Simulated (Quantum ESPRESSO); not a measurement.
# Band extrema and thermoelectric coefficients of PbSe, part 3 of 6

Wanted: the gap, valleys, effective masses and constant-relaxation-time transport of PbSe.

Quantum ESPRESSO 7.5; DFT PBEsol, scalar-relativistic, plane waves, GBRV ultrasoft pseudopotentials.

So far, gap on the ground-state mesh (eV): step 2 (a first look on a coarse mesh) 0.213; step 3 (relaxing the structure) 0.166. The relaxed cell has a = 6.097 Å (conventional setting).

## Step 4: Ground state

The self-consistent density of the unstrained cell, on which its band runs build.

File scf.in:

```
&control
   calculation = 'scf'
   prefix = 'x'
   outdir = './tmp'
   pseudo_dir = './pseudo'
   tprnfor = .true.
   tstress = .true.
/
&system
   ibrav = 0
   nat = 2
   ntyp = 2
   ecutwfc = 40.0
   ecutrho = 240.0
   occupations = 'smearing'
   smearing = 'gaussian'
   degauss = 0.002
/
&electrons
   conv_thr = 1.0d-12
   mixing_beta = 0.7
   electron_maxstep = 100
/
ATOMIC_SPECIES
 Se     78.9710  Se.upf
 Pb    207.2000  Pb.upf
CELL_PARAMETERS angstrom
     0.000000000    3.048601231    3.048601231
     3.048601231    0.000000000    3.048601231
     3.048601231    3.048601231    0.000000000
ATOMIC_POSITIONS crystal
 Se     0.000000000   0.000000000   0.000000000
 Pb     0.500000000   0.500000000   0.500000000
K_POINTS automatic
 8 8 8 0 0 0
```

Started as:

```console
> OMP_NUM_THREADS=1 mpirun -n 4 pw.x -nk 4 -in scf.in > scf.out
```

The log of the run:

```text
[banner, memory and clock lines left out]
Program PWSCF v.7.5

     Message from routine setup:
     using ibrav=0 with symmetry is DISCOURAGED, use correct ibrav instead

     G-vector sticks info

     bravais-lattice index     =            0
     lattice parameter (alat)  =       8.1473  a.u.
     unit-cell volume          =     382.4093 (a.u.)^3
     number of atoms/cell      =            2
     number of atomic types    =            2
     number of electrons       =        20.00
     number of Kohn-Sham states=           14
     kinetic-energy cutoff     =      40.0000  Ry
     charge density cutoff     =     240.0000  Ry
     scf convergence threshold =      1.0E-12
     mixing beta               =       0.7000
     number of iterations used =            8  plain     mixing
     Exchange-correlation= SLA  PW   PSX  PSC
                           (   1   4  10   8   0   0   0)

     celldm(1)=   8.147315  celldm(2)=   0.000000  celldm(3)=   0.000000
     celldm(4)=   0.000000  celldm(5)=   0.000000  celldm(6)=   0.000000

     crystal axes: (cart. coord. in units of alat)
               a(1) = (   0.000000   0.707107   0.707107 )
               a(2) = (   0.707107   0.000000   0.707107 )
               a(3) = (   0.707107   0.707107   0.000000 )

     reciprocal axes: (cart. coord. in units 2 pi/alat)
               b(1) = ( -0.707107  0.707107  0.707107 )
               b(2) = (  0.707107 -0.707107  0.707107 )
               b(3) = (  0.707107  0.707107 -0.707107 )

     PseudoPot. # 1 for Se read from file:
     ./pseudo/Se.upf
     Pseudo is Ultrasoft + core correction, Zval =  6.0
     Using radial grid of  877 points,  6 beta functions with:
                l(1) =   0
                l(2) =   0
                l(3) =   1
                l(4) =   1
                l(5) =   2
                l(6) =   2
     Q(r) pseudized with  8 coefficients,  rinner =    1.300   1.300   1.300
                                                       1.300   1.300

     PseudoPot. # 2 for Pb read from file:
     ./pseudo/Pb.upf
     Pseudo is Ultrasoft + core correction, Zval = 14.0
     Using radial grid of  899 points,  6 beta functions with:
                l(1) =   0
                l(2) =   0
                l(3) =   1
                l(4) =   1
                l(5) =   2
                l(6) =   2
     Q(r) pseudized with  6 coefficients,  rinner =    1.000   1.000   1.000
                                                       1.000   1.000

     atomic species   valence    mass     pseudopotential
     Se                6.00    78.97100     Se( 1.00)
     Pb               14.00   207.20000     Pb( 1.00)

     48 Sym. Ops., with inversion, found

   Cartesian axes

     site n.     atom                  positions (alat units)
         1        Se     tau(   1) = (   0.0000000   0.0000000   0.0000000  )
         2        Pb     tau(   2) = (   0.7071068   0.7071068   0.7071068  )

     number of k points=    29  Gaussian smearing, width (Ry)=  0.0020
                       cart. coord. in units 2pi/alat
        k(    1) = (   0.0000000   0.0000000   0.0000000), wk =   0.0039062
        k(    2) = (   0.0883883   0.0883883  -0.0883883), wk =   0.0312500
        k(    3) = (   0.1767767   0.1767767  -0.1767767), wk =   0.0312500
        k(    4) = (   0.2651650   0.2651650  -0.2651650), wk =   0.0312500
        k(    5) = (  -0.3535534  -0.3535534   0.3535534), wk =   0.0156250
        k(    6) = (   0.1767767   0.0000000   0.0000000), wk =   0.0234375
        k(    7) = (   0.2651650   0.0883883  -0.0883883), wk =   0.0937500
        k(    8) = (   0.3535534   0.1767767  -0.1767767), wk =   0.0937500
        k(    9) = (  -0.2651650  -0.4419417   0.4419417), wk =   0.0937500
        k(   10) = (  -0.1767767  -0.3535534   0.3535534), wk =   0.0937500
        k(   11) = (  -0.0883883  -0.2651650   0.2651650), wk =   0.0937500
        k(   12) = (   0.0000000  -0.1767767   0.1767767), wk =   0.0468750
        k(   13) = (   0.3535534   0.0000000   0.0000000), wk =   0.0234375
        k(   14) = (   0.4419417   0.0883883  -0.0883883), wk =   0.0937500
        k(   15) = (  -0.1767767  -0.5303301   0.5303301), wk =   0.0937500
        k(   16) = (  -0.0883883  -0.4419417   0.4419417), wk =   0.0937500
[...]
k(   22) = (   0.3535534   0.1767767   0.0000000), wk =   0.0937500
        k(   23) = (  -0.2651650  -0.4419417   0.6187184), wk =   0.1875000
        k(   24) = (  -0.1767767  -0.3535534   0.5303301), wk =   0.0937500
        k(   25) = (  -0.1767767  -0.5303301   0.7071068), wk =   0.0937500
        k(   26) = (  -0.0883883  -0.4419417   0.6187184), wk =   0.1875000
        k(   27) = (   0.0000000  -0.3535534   0.5303301), wk =   0.0937500
        k(   28) = (  -0.7071068   0.1767767  -0.0000000), wk =   0.0468750
        k(   29) = (  -0.7071068   0.3535534   0.0000000), wk =   0.0234375

     Dense  grid:    23973 G-vectors     FFT dimensions: (  45,  45,  45)

     Smooth grid:    13107 G-vectors     FFT dimensions: (  36,  36,  36)

     Check: negative core charge=   -0.000003

     Initial potential from superposition of free atoms

     starting charge      19.9978, renormalised to      20.0000

     negative rho (up, down):  1.543E-02 0.000E+00
     Starting wfcs are   13 randomized atomic wfcs +    1 random wfcs

     per-process dynamical memory:    38.8 Mb

     Self-consistent Calculation

     iteration #  1     ecut=    40.00 Ry     beta= 0.70
     Davidson diagonalization with overlap
     ethr =  1.00E-02,  avg # of iterations =  3.7

     Threshold (ethr) on eigenvalues was too large:
     Diagonalizing with lowered threshold

     Davidson diagonalization with overlap
     ethr =  3.30E-04,  avg # of iterations =  1.0

     negative rho (up, down):  1.418E-02 0.000E+00

     total energy              =    -207.24520184 Ry
     estimated scf accuracy    <       0.06483268 Ry

     iteration #  2     ecut=    40.00 Ry     beta= 0.70
     Davidson diagonalization with overlap
     ethr =  3.24E-04,  avg # of iterations =  2.0

     negative rho (up, down):  1.472E-02 0.000E+00

     total energy              =    -207.26153956 Ry
     estimated scf accuracy    <       0.04427823 Ry

     iteration #  3     ecut=    40.00 Ry     beta= 0.70
     Davidson diagonalization with overlap
     ethr =  2.21E-04,  avg # of iterations =  2.0

     negative rho (up, down):  1.462E-02 0.000E+00

     total energy              =    -207.27135263 Ry
     estimated scf accuracy    <       0.00035542 Ry

     iteration #  4     ecut=    40.00 Ry     beta= 0.70
[...]
total energy              =    -207.27145345 Ry
     estimated scf accuracy    <       0.00000078 Ry

     iteration #  7     ecut=    40.00 Ry     beta= 0.70
     Davidson diagonalization with overlap
     ethr =  3.88E-09,  avg # of iterations =  5.2

     negative rho (up, down):  1.489E-02 0.000E+00

     total energy              =    -207.27145364 Ry
     estimated scf accuracy    <       0.00000001 Ry

     iteration #  8     ecut=    40.00 Ry     beta= 0.70
     Davidson diagonalization with overlap
     ethr =  5.88E-11,  avg # of iterations =  5.2

     negative rho (up, down):  1.489E-02 0.000E+00

     total energy              =    -207.27145366 Ry
     estimated scf accuracy    <          2.4E-09 Ry

     iteration #  9     ecut=    40.00 Ry     beta= 0.70
     Davidson diagonalization with overlap
     ethr =  1.19E-11,  avg # of iterations =  5.5

     negative rho (up, down):  1.489E-02 0.000E+00

     total energy              =    -207.27145366 Ry
     estimated scf accuracy    <          1.3E-10 Ry

     iteration # 10     ecut=    40.00 Ry     beta= 0.70
     Davidson diagonalization with overlap
     ethr =  6.27E-13,  avg # of iterations =  4.5

     negative rho (up, down):  1.489E-02 0.000E+00

     total energy              =    -207.27145366 Ry
     estimated scf accuracy    <          8.5E-12 Ry

     iteration # 11     ecut=    40.00 Ry     beta= 0.70
     Davidson diagonalization with overlap
     ethr =  1.00E-13,  avg # of iterations =  4.8

     negative rho (up, down):  1.489E-02 0.000E+00

     End of self-consistent calculation

          k = 0.0000 0.0000 0.0000 (  1639 PWs)   bands (ev):

    -8.5676  -8.5676  -8.5676  -8.5655  -8.5655  -5.4929   1.8980   6.2927
     6.2927   6.2927  12.9172  12.9172  12.9172  14.6482

          k = 0.0884 0.0884-0.0884 (  1624 PWs)   bands (ev):

    -8.5698  -8.5698  -8.5670  -8.5620  -8.5620  -5.3714   1.4889   6.3347
     6.3347   6.5776  11.8173  12.2247  12.2247  14.4344

          k = 0.1768 0.1768-0.1768 (  1636 PWs)   bands (ev):

    -8.5790  -8.5790  -8.5658  -8.5496  -8.5496  -5.0368   0.5897   6.4578
     6.4578   7.1405  10.3081  11.0815  11.0815  14.6170

          k = 0.2652 0.2652-0.2652 (  1634 PWs)   bands (ev):

    -8.5882  -8.5882  -8.5650  -8.5371  -8.5371  -4.6118  -0.2939   6.6253
     6.6253   7.6958   9.1367  10.1880  10.1880  15.5782

          k =-0.3536-0.3536 0.3536 (  1622 PWs)   bands (ev):

    -8.5920  -8.5920  -8.5648  -8.5319  -8.5319  -4.3897  -0.6858   6.7150
     6.7150   8.2228   8.3889   9.8426   9.8426  16.2862

          k = 0.1768 0.0000 0.0000 (  1623 PWs)   bands (ev):

    -8.5765  -8.5704  -8.5625  -8.5609  -8.5609  -5.3287   1.4340   6.0617
     6.0617   7.0995  10.8171  12.7581  12.7581  13.6670

          k = 0.2652 0.0884-0.0884 (  1631 PWs)   bands (ev):

    -8.5905  -8.5705  -8.5673  -8.5532  -8.5479  -5.0598   0.8347   5.9353
     6.0034   7.3957   9.8970  12.0010  12.2358  13.7035

          k = 0.3536 0.1768-0.1768 (  1639 PWs)   bands (ev):

    -8.6027  -8.5765  -8.5662  -8.5451  -8.5353  -4.6533   0.0294   6.0142
     6.0432   7.1351   9.6954  11.2053  11.3099  14.3788

          k =-0.2652-0.4419 0.4419 (  1633 PWs)   bands (ev):

    -8.6063  -8.5846  -8.5622  -8.5390  -8.5307  -4.3383  -0.5203   5.7974
     6.2891   7.1826   9.4420  10.5091  11.0935  15.6675

          k =-0.1768-0.3536 0.3536 (  1626 PWs)   bands (ev):

    -8.5996  -8.5871  -8.5615  -8.5375  -8.5366  -4.4147  -0.4151   5.5048
     6.6364   7.6445   9.0644  10.0867  11.5187  15.8470

          k =-0.0884-0.2652 0.2652 (  1630 PWs)   bands (ev):

    -8.5862  -8.5829  -8.5639  -8.5491  -8.5422  -4.7992   0.2396   5.4837
     6.7943   7.7616   9.3318  10.2848  12.0501  15.0152

          k = 0.0000-0.1768 0.1768 (  1622 PWs)   bands (ev):

    -8.5753  -8.5739  -8.5667  -8.5600  -8.5517  -5.1760   1.0007   5.8017
     6.6388   7.1890  10.5167  11.1305  12.4285  14.6799

          k = 0.3536 0.0000 0.0000 (  1636 PWs)   bands (ev):

    -8.6180  -8.5774  -8.5553  -8.5443  -8.5443  -4.8639   0.7945   5.5445
     5.5445   6.5303  10.5837  12.6145  12.9609  12.9609

          k = 0.4419 0.0884-0.0884 (  1639 PWs)   bands (ev):

    -8.6407  -8.5771  -8.5585  -8.5372  -8.5325  -4.5219   0.4056   5.2059
     5.4152   5.7439  11.3749  12.2362  12.6820  13.2945

          k =-0.1768-0.5303 0.5303 (  1633 PWs)   bands (ev):

    -8.6460  -8.5687  -8.5670  -8.5372  -8.5275  -4.2061  -0.0737   4.5153
     5.5858   6.0029  11.0780  11.8752  12.6423  14.0439

          k =-0.0884-0.4419 0.4419 (  1633 PWs)   bands (ev):

    -8.6322  -8.5754  -8.5565  -8.5441  -8.5326  -4.1625  -0.2694   4.2616
     6.0228   6.6048  10.3591  11.0148  12.8537  15.5783

          k = 0.0000-0.3536 0.3536 (  1634 PWs)   bands (ev):

[...]
k = 0.5303-0.0000 0.0000 (  1632 PWs)   bands (ev):

[...]
k =-0.0884-0.6187 0.6187 (  1640 PWs)   bands (ev):

[...]
k = 0.0000-0.5303 0.5303 (  1638 PWs)   bands (ev):

[...]
k =-0.7071 0.0000 0.0000 (  1660 PWs)   bands (ev):

[...]
k = 0.3536 0.1768 0.0000 (  1640 PWs)   bands (ev):

    -8.6088  -8.5703  -8.5687  -8.5448  -8.5405  -4.7478   0.4019   5.2379
[...]
k =-0.2652-0.4419 0.6187 (  1632 PWs)   bands (ev):

    -8.6226  -8.5752  -8.5633  -8.5418  -8.5335  -4.3711  -0.1047   4.8831
[...]
k =-0.1768-0.3536 0.5303 (  1634 PWs)   bands (ev):

    -8.6275  -8.5785  -8.5564  -8.5456  -8.5294  -4.1853  -0.3484   4.8735
[...]
k =-0.1768-0.5303 0.7071 (  1634 PWs)   bands (ev):

    -8.6611  -8.5756  -8.5592  -8.5323  -8.5272  -4.2257   0.2541   4.3810
     4.7438   6.1160  11.5056  12.2984  12.8606  14.1389

          k =-0.0884-0.4419 0.6187 (  1636 PWs)   bands (ev):

    -8.6612  -8.5672  -8.5635  -8.5410  -8.5233  -4.0371   0.0432   3.8865
     4.5555   6.8218  10.5659  12.5735  13.2500  14.7345

          k = 0.0000-0.3536 0.5303 (  1639 PWs)   bands (ev):

    -8.6447  -8.5723  -8.5539  -8.5503  -8.5276  -4.1029  -0.1006   4.0699
     4.8956   7.3507   9.8203  12.2237  12.9775  15.8948

          k =-0.7071 0.1768-0.0000 (  1636 PWs)   bands (ev):

    -8.6872  -8.5778  -8.5539  -8.5300  -8.5196  -3.9810   0.4196   3.3062
     4.5551   5.9201  12.0281  12.2096  13.9276  14.3498

          k =-0.7071 0.3536 0.0000 (  1628 PWs)   bands (ev):

    -8.6659  -8.5659  -8.5545  -8.5545  -8.5196  -3.9661   0.1259   3.8696
     3.8696   7.4119  10.0429  13.1152  13.1152  15.9079

     the Fermi energy is     8.3059 ev

!    total energy              =    -207.27145366 Ry
     estimated scf accuracy    <          3.2E-13 Ry
     smearing contrib. (-TS)   =      -0.00000000 Ry
     internal energy E=F+TS    =    -207.27145365 Ry

     The total energy is F=E-TS. E is the sum of the following terms:
     one-electron contribution =     -39.06327025 Ry
     hartree contribution      =      32.45647983 Ry
     xc contribution           =     -92.45788515 Ry
     ewald contribution        =    -108.20677809 Ry

     convergence has been achieved in  11 iterations

     negative rho (up, down):  1.489E-02 0.000E+00

     Forces acting on atoms (cartesian axes, Ry/au):

     atom    1 type  1   force =     0.00000000    0.00000000    0.00000000
     atom    2 type  2   force =     0.00000000    0.00000000    0.00000000

     Total force =     0.000000     Total SCF correction =     0.000000

     Computing stress (Cartesian axis) and pressure

     negative rho (up, down):  1.489E-02 0.000E+00
          total   stress  (Ry/bohr**3)                   (kbar)     P=        0.06
   0.00000038   0.00000000   0.00000000            0.06        0.00        0.00
   0.00000000   0.00000038   0.00000000            0.00        0.06        0.00
   0.00000000   0.00000000   0.00000038            0.00        0.00        0.06

     XML data file, charge density, pseudopotentials, collected wavefunctions
```

The job ended after 7.5 s (4 MPI ranks of Arm Neoverse V1, shared host; peak memory 0.08 GiB; 30 s of CPU time).

The run ends at a pressure of 0.01 GPa.

(Part 3 of 6 ends here.)

[Launcher and loader lines and one remark on files are left out of these logs.]

[Logs are printed without paths, hosts, clocks, repeated set-up lines and the standing remarks that a program may print on its own settings, such as how far it seeks lower states.]

[Hosts, paths, dates, database ids (printed as entryN), source tags and the programs' standing remarks are cut or masked in the printed files.]
